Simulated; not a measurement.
# Electron–phonon scattering in Co (P6_3/mmc), part 2 of 3

Wanted: the electron–phonon coupling λ, α²F(ω) and the phonon-limited resistivity of Co (P6_3/mmc), on meshes from cheap to dear.

DFT PBE, scalar-relativistic, plane waves, PAW; PAW set soft_1.

So far. Step 2 (Relaxing cell and atoms): The largest force is now zero by symmetry and the largest stress component 0.028 GPa. Step 3 (Relaxing tightly for phonons): The largest force is now zero by symmetry and the largest stress component 9.3e-4 GPa, small enough for phonons. The relaxed cell has a = 2.495, c = 4.035 Å (conventional setting).

## (4) Electron–phonon run: q 3×3×2, k 12×12×6, scattering 18×18×8

Phonons, couplings and the Boltzmann equation in one run.

The input, input.yaml:

```yaml
crystal:
  lattice:
    - [2.4946005468, 0.0, 0.0]
    - [-1.2473002734, 2.1603874458, 0.0]
    - [0.0, 0.0, 4.0352855091]
  atoms:
    - { symbol: Co, position: [0.3333333333, 0.6666666667, 0.25], spin: 1.87 }
    - { symbol: Co, position: [0.6666666667, 0.3333333333, 0.75], spin: 1.87 }
kpoints:
  mp_grid: { grid: [12, 12, 6] }
hamiltonian:
  xc: pbe
  pseudopotentials: { kind: paw, paw: { folder: soft_1 } }
scf:
  occupations: { method: gaussian, width: 0.15 }
output:
  eigenvalues: true
  populations: true
magnetization:
  spin_polarized: true
phonons:
  method: dfpt
  qmesh: [3, 3, 2]
  temperatures: { t_max: 1000, t_step: 50 }
  qpath:
    path:
      - [[0.0, 0.0, 0.0], [0.5, 0.0, 0.0], [0.33333333, 0.33333333, 0.0], [0.0, 0.0, 0.0], [0.0, 0.0, 0.5], [0.5, 0.0, 0.5], [0.33333333, 0.33333333, 0.5], [0.0, 0.0, 0.5]]
      - [[0.5, 0.0, 0.5], [0.5, 0.0, 0.0]]
    npoints: 6
  electrical_resistivity:
    mesh: [18, 18, 8]
    temperatures: [20.0, 50.0, 80.0, 100.0, 150.0, 200.0, 273.0, 300.0, 400.0, 500.0, 600.0, 800.0]
```

Launch:

```bash
$ dft run input.yaml --threads 16 --pin off --max-ram 92160MiB --backend cuda --events-out ev --progress --plain --runs-dir out --max-vram 78GiB
```

Numbers of over 12 decimals in the logs are rounded to 6 here.

The program printed:

```text
[...]
Crystal: 2 atoms, lattice volume = 21.747 Å³
Basis set: ecut = 420 eV, 403 PW (Γ), exchange–correlation on 36×36×60 points (8 copies of the dense FFT grid, shifted against one another)
Bands: 23, of which v1, the nominal top of the filled ones, is band 17 counted from 1 (16 counted from 0)
Symmetry: 24 space group operations
[...]
k-points: 76 of 864
[...]
Starting moments: Σ|m| = 3.74 μB on 2 of 2 sites
[...]
SCF 1 converged in 10 iterations: F = -10252.321055 eV  dr2 = 5.38e-12
[...]
a single point of the input's cell can leave the moments in the input for a lower state (scf.lower_state_search): this run first made a single point of its cell. This run's own SCFs start from the density of the state that the single point found, with the moments in the input. The single point stayed on the moments in the input.
[...]
Stability of the state it starts from, as read at its close in the collinear treatment: not read negative (Ritz values of 1 − χ₀K, real part plus size of imaginary part, from 0.67 to 0.77, by its mixing steps under the symmetry group of the SCF that read it); its run was given moments
[...]
SCF iter   2: F=—  HF=-10252.321055 eV  |F-HF|=—  |Δ(HF+E_count)|=   1.11e-5  Δρ=8.51e-7 (↑8.51e-7 ↓1.92e-7)  dr2=6.49e-11  dr2_m=4.94e-11  M=3.294 μB ∫|m|=3.606 μB  β_m=0.30  ethr=1.00e-12  ⟨swp⟩=2.7  Hψ=7151  notcnv=0
[...]
SCF iter   5: F=-10252.321055 eV  HF=-10252.321055 eV  |F-HF|=1.82e-12  |Δ(HF+E_count)|=  3.64e-12  Δρ=7.70e-8 (↑1.47e-8 ↓7.70e-8)  dr2=1.13e-12  dr2_m=2.20e-13  M=3.294 μB ∫|m|=3.606 μB  ethr=1.00e-12  ⟨swp⟩=3.3  Hψ=12937  notcnv=0
SCF 2 converged in 5 iterations: F = -10252.321055 eV  dr2 = 1.13e-12
[...]
NSCF: frozen V_eff on 76 k-points, pencils in batches of 32, up to order 92
[...]
NSCF: frozen V_eff on 76 k-points
[...]
DFPT response loops at q = (0, 0, 0) (fractional): preconditioner auto → Kerker (q_TF=auto, 2.939 Å⁻¹) (partly filled bands, converged f_vac=0.000); β = 1.00, the filter's whole step (`scf.mixing.beta` (0.30) is not read by the response loops under this deck's `scf.mixing.preconditioner`; to damp them name `kerker` or `kerker_dos`, under which they read `scf.mixing.beta`, and type it under 1.00, their step now; both keys bind the ground state too); Anderson in place of MSR1
[...]
SCF 3 converged in 5 iterations: F = -10252.321055 eV  dr2 = 1.10e-12
[...]
SCF converged after 5 iterations
[...]
mean free path at 50 K (of a tensor a third of its trace): 3794 nm by what each carries, 1516 by the Fermi surface alone
  Hall coefficient in a weak field at 50 K (a third of the trace): -1.686e-10 m³/C (as a tensor it moves by 20.5 % between the two finest meshes); by each state's relaxation time: -1.392e-10 m³/C; by a constant relaxation time: -6.361e-11 m³/C
[...]
the resistivity times a path that all electrons share, by the Fermi surface of the deck's mesh alone (a third of the trace): 6.524e-16 Ω·m²
  not converged in the mesh (λ; λ_tr; the resistivity at 20 K by 19.46 %; the resistivity at 50 K by 5.29 %; the resistivity at 80 K by 5.49 %; the resistivity at 100 K by 5.41 %; the resistivity at 150 K by 5.10 %; the resistivity at 200 K by 4.89 %; the resistivity at 273 K by 4.75 %; the resistivity at 300 K by 4.71 %; the resistivity at 400 K by 4.65 %; the resistivity at 500 K by 4.68 %; the resistivity at 600 K [...]
  vibrations of 18 cells: unjudged by the run; compare a larger repeat
  the changes of the potential over all sites missed a rigid shift's by 0.00 % (the site terms' by 0.00 %)
--- Löwdin populations: 2 sites ---
  site symbol       q [e]    m [muB]
     0     Co     16.7785     1.7116
     1     Co     16.7785     1.7116
  spilling = 0.013030 (of n_electrons = 34.000000)
```

The job ended after 76 s (1 × NVIDIA GB200 with 16 threads of Arm Neoverse V2, shared host; peak memory 3.7 GiB; 14 min of CPU time).

Numbers from this step:

```
magnetization                                                                  : 3.294 μB
absolute magnetization                                                         : 3.610 μB
site moments                                                                   : 1.719, 1.719 μB
zero-point energy                                                              : 0.07480 eV/cell
share of imaginary modes in the plain interpolation between solved wavevectors : 0
highest frequency, solved or plainly interpolated                              : 299.8 cm⁻¹
Debye temperature (second moment)                                              : 386 K
resistivity at 300 K                                                           : 2.629 μΩ cm, mean of the axes
resistivity times mean free path                                               : 7.356, 7.356, 4.86 × 10⁻¹⁶ Ω m² (xx, yy, zz)
coupling λ by branch                                                           : 0.0928, 0.084, 0.0855, 0.0845, 0.0719, 0.092 (branches by rank of frequency)
coupling constant λ, spin up                                                   : 0.06983
coupling constant λ, spin down                                                 : 0.605
log mean phonon energy ħω_log, spin up                                         : 22.8 meV
log mean phonon energy ħω_log, spin down                                       : 23.19 meV
density of states at the Fermi level, spin up                                  : 0.3025 states/eV a spin and cell
density of states at the Fermi level, spin down                                : 1.414 states/eV a spin and cell
```

Some points of the scattering mesh along the symmetry lines, up to three branches each (those of largest λ), at most 39 rows; the frequencies are those of the scattering step, which can differ from the solved and plainly interpolated ones; single rows converge slowly. Mode couplings:

```tsv
q1	q2	q3	branch	ħω (meV)	λ_q	half width (meV)
0.4444	0.1111	0	2	21.88	0.0844	0.109
0.4444	0.1111	0	3	26.28	0.0888	0.165
0.4444	0.1111	0	5	32.76	0.0993	0.287
0.2778	0.2778	0	3	28.3	0.0627	0.135
0.2778	0.2778	0	4	28.82	0.0631	0.141
0.2778	0.2778	0	6	33.19	0.0866	0.257
0.0556	0.0556	0	1	5.47	0.338	0.0273
0.0556	0.0556	0	4	18.76	0.315	0.299
0.0556	0.0556	0	6	27.9	0.322	0.676
0	0	0.375	1	10.55	0.0655	0.0197
0	0	0.375	3	15.33	0.169	0.107
0	0	0.375	4	15.33	0.169	0.107
0.3333	0	0.5	1	21.57	0.0723	0.0907
0.3333	0	0.5	2	21.57	0.0723	0.0907
0.3333	0	0.5	5	33.58	0.0536	0.163
0.3333	0.3333	0.5	1	17.56	0.184	0.153
0.3333	0.3333	0.5	2	17.56	0.184	0.153
0.3333	0.3333	0.5	3	30.75	0.109	0.279
0.1111	0.1111	0.5	1	17.59	0.0713	0.0595
0.1111	0.1111	0.5	2	17.59	0.0713	0.0595
0.1111	0.1111	0.5	3	20.46	0.0535	0.0603
0.5	0	0.5	3	23.54	0.0702	0.105
0.5	0	0.5	5	36.76	0.0728	0.265
0.5	0	0.5	6	36.76	0.0728	0.265
0.5	0	0	1	18.75	0.0772	0.0732
0.5	0	0	2	20.77	0.13	0.151
0.5	0	0	6	36.14	0.0847	0.298
```

By its own test the run is not converged in the mesh. λ = 0.511 and 2.63 μΩ cm at 300 K.

## (5) Resistivity: q 3×3×2, k 12×12×8, scattering 24×24×12

The next rung changes the k mesh of the density and its response; the scattering mesh, which samples the Fermi surface.

Edit input.yaml of step 4 so:

```diff
@@ -9,3 +9,3 @@
 kpoints:
-  mp_grid: { grid: [12, 12, 6] }
+  mp_grid: { grid: [12, 12, 8] }
 hamiltonian:
@@ -30,3 +30,3 @@
   electrical_resistivity:
-    mesh: [18, 18, 8]
+    mesh: [24, 24, 12]
     temperatures: [20.0, 50.0, 80.0, 100.0, 150.0, 200.0, 273.0, 300.0, 400.0, 500.0, 600.0, 800.0]
```

The program printed:

```text
[...]
Crystal: 2 atoms, lattice volume = 21.747 Å³
Basis set: ecut = 420 eV, 403 PW (Γ), exchange–correlation on 36×36×60 points (8 copies of the dense FFT grid, shifted against one another)
Bands: 23, of which v1, the nominal top of the filled ones, is band 17 counted from 1 (16 counted from 0)
Symmetry: 24 space group operations
[...]
k-points: 95 of 1152
[...]
Starting moments: Σ|m| = 3.74 μB on 2 of 2 sites
[...]
SCF 1 converged in 11 iterations: F = -10252.321542 eV  dr2 = 6.88e-12
[...]
SCF iter   1: F=—  HF=-10252.321531 eV  |F-HF|=—  |Δ(HF+E_count)|=         —  Δρ=1.65e-7 (↑1.65e-7 ↓1.39e-7)  dr2=5.90e-12  dr2_m=8.17e-13  M=3.280 μB ∫|m|=3.597 μB  β_m=0.65  ethr=3.23e-9  ⟨swp⟩=3.6  Hψ=31492  notcnv=0
eigensolver tolerance schedule: the retry pair's looser diagonalisation over-reported the residual by 186075.17 of it (diagonalisation noise at 0.24 of the residual, at the tolerance the schedule requests for it); recorded, not acted on — ethr = c·dr2/N_el stays at c = 1.0e-1
[...]
SCF iter   2: F=—  HF=-10252.321542 eV  |F-HF|=—  |Δ(HF+E_count)|=   1.14e-5  Δρ=5.38e-7 (↑5.38e-7 ↓1.33e-7)  dr2=5.43e-11  dr2_m=9.02e-12  M=3.280 μB ∫|m|=3.597 μB  β_m=0.30  ethr=1.00e-12  ⟨swp⟩=2.8  Hψ=8869  notcnv=0
[...]
SCF iter   4: F=-10252.321542 eV  HF=-10252.321542 eV  |F-HF|=1.82e-12  |Δ(HF+E_count)|=    0.00e0  Δρ=3.30e-8 (↑3.30e-8 ↓1.75e-8)  dr2=1.78e-13  dr2_m=7.37e-14  M=3.280 μB ∫|m|=3.597 μB  ethr=1.00e-12  ⟨swp⟩=3.8  Hψ=18569  notcnv=0
SCF 2 converged in 4 iterations: F = -10252.321542 eV  dr2 = 1.78e-13
[...]
SCF 3 converged in 4 iterations: F = -10252.321542 eV  dr2 = 1.76e-13
[...]
SCF converged after 4 iterations
[...]
vibrations of 18 cells: unjudged by the run; compare a larger repeat
[...]
--- Löwdin populations: 2 sites ---
  site symbol       q [e]    m [muB]
     0     Co     16.7779     1.7051
     1     Co     16.7779     1.7051
  spilling = 0.013067 (of n_electrons = 34.000000)
```

It took 2.1 min on 1 × NVIDIA GB200 with 16 threads; peak memory 9.5 GiB; 24 min of CPU time.

Numbers from this step:

- magnetization: 3.280 μB
- absolute magnetization: 3.601 μB
- site moments: 1.713, 1.713 μB
- zero-point energy: 0.07508 eV/cell
- highest frequency, solved or plainly interpolated: 300.3 cm⁻¹
- Debye temperature (second moment): 388 K
- resistivity at 300 K: 2.617 μΩ cm, mean of the axes
- resistivity times mean free path: 7.359, 7.359, 4.749 × 10⁻¹⁶ Ω m² (xx, yy, zz)
- coupling λ by branch: 0.0906, 0.0822, 0.0851, 0.0832, 0.0718, 0.0942 (branches by rank of frequency)
- coupling constant λ, spin up: 0.06865
- coupling constant λ, spin down: 0.602
- log mean phonon energy ħω_log, spin up: 22.97 meV
- log mean phonon energy ħω_log, spin down: 23.44 meV
- density of states at the Fermi level, spin up: 0.3101 states/eV a spin and cell
- density of states at the Fermi level, spin down: 1.432 states/eV a spin and cell
- transport coupling constant λ_tr, spin up: 0.06415, 0.06415, 0.07599 (xx, yy, zz)

Phonon-limited, linearised Boltzmann equation on a 24x24x12 mesh. The resistivity by temperature; values in μΩ cm:

```tsv
temperature (K)	along x	along z
20	2.1e-4	9.5e-4
50	0.0389	0.0591
80	0.217	0.290
100	0.399	0.520
150	0.919	1.17
200	1.44	1.82
273	2.15	2.71
300	2.41	3.03
400	3.34	4.20
500	4.25	5.34
600	5.16	6.47
800	6.98	8.74
```

By its own test the run is not converged in the mesh. λ = 0.507 and 2.62 μΩ cm at 300 K, against 0.511 and 2.63 in the run with q 3×3×2, k 12×12×6, scattering 18×18×8 (-0.7 % and -0.5 %).

## (6) Coupling and resistivity: q 6×6×3, k 18×18×9, scattering 24×24×12

The next rung changes the q mesh, which sets the reach of the force constants and couplings; the k mesh of the density and its response.

Edit input.yaml of step 5 so:

```diff
@@ -9,3 +9,3 @@
 kpoints:
-  mp_grid: { grid: [12, 12, 8] }
+  mp_grid: { grid: [18, 18, 9] }
 hamiltonian:
@@ -22,3 +22,3 @@
   method: dfpt
-  qmesh: [3, 3, 2]
+  qmesh: [6, 6, 3]
   temperatures: { t_max: 1000, t_step: 50 }
```

The program printed:

```text
[...]
Crystal: 2 atoms, lattice volume = 21.747 Å³
Basis set: ecut = 420 eV, 403 PW (Γ), exchange–correlation on 36×36×60 points (8 copies of the dense FFT grid, shifted against one another)
Bands: 23, of which v1, the nominal top of the filled ones, is band 17 counted from 1 (16 counted from 0)
Symmetry: 24 space group operations
[...]
k-points: 185 of 2916
[...]
Starting moments: Σ|m| = 3.74 μB on 2 of 2 sites
[...]
SCF 1 converged in 10 iterations: F = -10252.325740 eV  dr2 = 7.80e-10
[...]
SCF iter   2: F=—  HF=-10252.325740 eV  |F-HF|=—  |Δ(HF+E_count)|=   1.40e-5  Δρ=1.38e-6 (↑1.38e-6 ↓2.90e-7)  dr2=2.50e-10  dr2_m=8.57e-11  M=3.189 μB ∫|m|=3.528 μB  β_m=0.41  ethr=1.00e-12  ⟨swp⟩=2.9  Hψ=18049  notcnv=0
[...]
SCF iter   6: F=-10252.325740 eV  HF=-10252.325740 eV  |F-HF|=1.82e-12  |Δ(HF+E_count)|=  3.64e-12  Δρ=3.79e-8 (↑8.30e-9 ↓3.79e-8)  dr2=2.86e-13  dr2_m=4.75e-14  M=3.189 μB ∫|m|=3.528 μB  ethr=1.00e-12  ⟨swp⟩=3.8  Hψ=33191  notcnv=0
SCF 2 converged in 6 iterations: F = -10252.325740 eV  dr2 = 2.86e-13
[...]
SCF 3 converged in 6 iterations: F = -10252.325740 eV  dr2 = 2.86e-13
[...]
SCF converged after 6 iterations
[...]
vibrations of 108 cells: unjudged by the run; compare a larger repeat
[...]
--- Löwdin populations: 2 sites ---
  site symbol       q [e]    m [muB]
     0     Co     16.7791     1.6618
     1     Co     16.7791     1.6618
  spilling = 0.012996 (of n_electrons = 34.000000)
```

Wall time 2.4 min (1 × NVIDIA GB200 with 16 threads); peak memory 10 GiB; 26 min of CPU time.

Numbers from this step:

* magnetization: 3.189 μB
* absolute magnetization: 3.532 μB
* site moments: 1.673, 1.673 μB
* zero-point energy: 0.07500 eV/cell
* highest frequency, solved or plainly interpolated: 286.2 cm⁻¹
* Debye temperature (second moment): 387 K
* resistivity at 300 K: 2.706 μΩ cm, mean of the axes
* resistivity times mean free path: 7.365, 7.365, 4.764 × 10⁻¹⁶ Ω m² (xx, yy, zz)
* coupling λ by branch: 0.0947, 0.0866, 0.084, 0.0812, 0.0807, 0.0833 (branches by rank of frequency)
* coupling constant λ, spin up: 0.06949
* coupling constant λ, spin down: 0.6066
* log mean phonon energy ħω_log, spin up: 22.77 meV
* log mean phonon energy ħω_log, spin down: 23.33 meV
* density of states at the Fermi level, spin up: 0.3127 states/eV a spin and cell
* density of states at the Fermi level, spin down: 1.434 states/eV a spin and cell
* transport coupling constant λ_tr, spin up: 0.06483, 0.06483, 0.07649 (xx, yy, zz)

Phonon-limited, linearised Boltzmann equation on a 24x24x12 mesh. Table of resistivity by temperature; values in μΩ cm:

```tsv
temperature (K)	along x	along z
20	2.2e-4	0.00111
50	0.0408	0.0641
80	0.226	0.307
100	0.414	0.546
150	0.951	1.22
200	1.48	1.89
273	2.22	2.81
300	2.49	3.14
400	3.45	4.34
500	4.39	5.52
600	5.33	6.70
800	7.21	9.05
```

By its own test the run is not converged in the mesh. λ = 0.510 and 2.71 μΩ cm at 300 K, against 0.507 and 2.62 in the run with q 3×3×2, k 12×12×8, scattering 24×24×12 (+0.7 % and +3.4 %).

(Part 2 of 3 ends here.)

[Logs are printed without paths, hosts, clocks, repeated set-up lines and the standing remarks that a program may print on its own settings, such as how far it seeks lower states.]

[Hosts, paths, dates, database ids (printed as entryN), source tags and the programs' standing remarks are cut or masked in the printed files.]
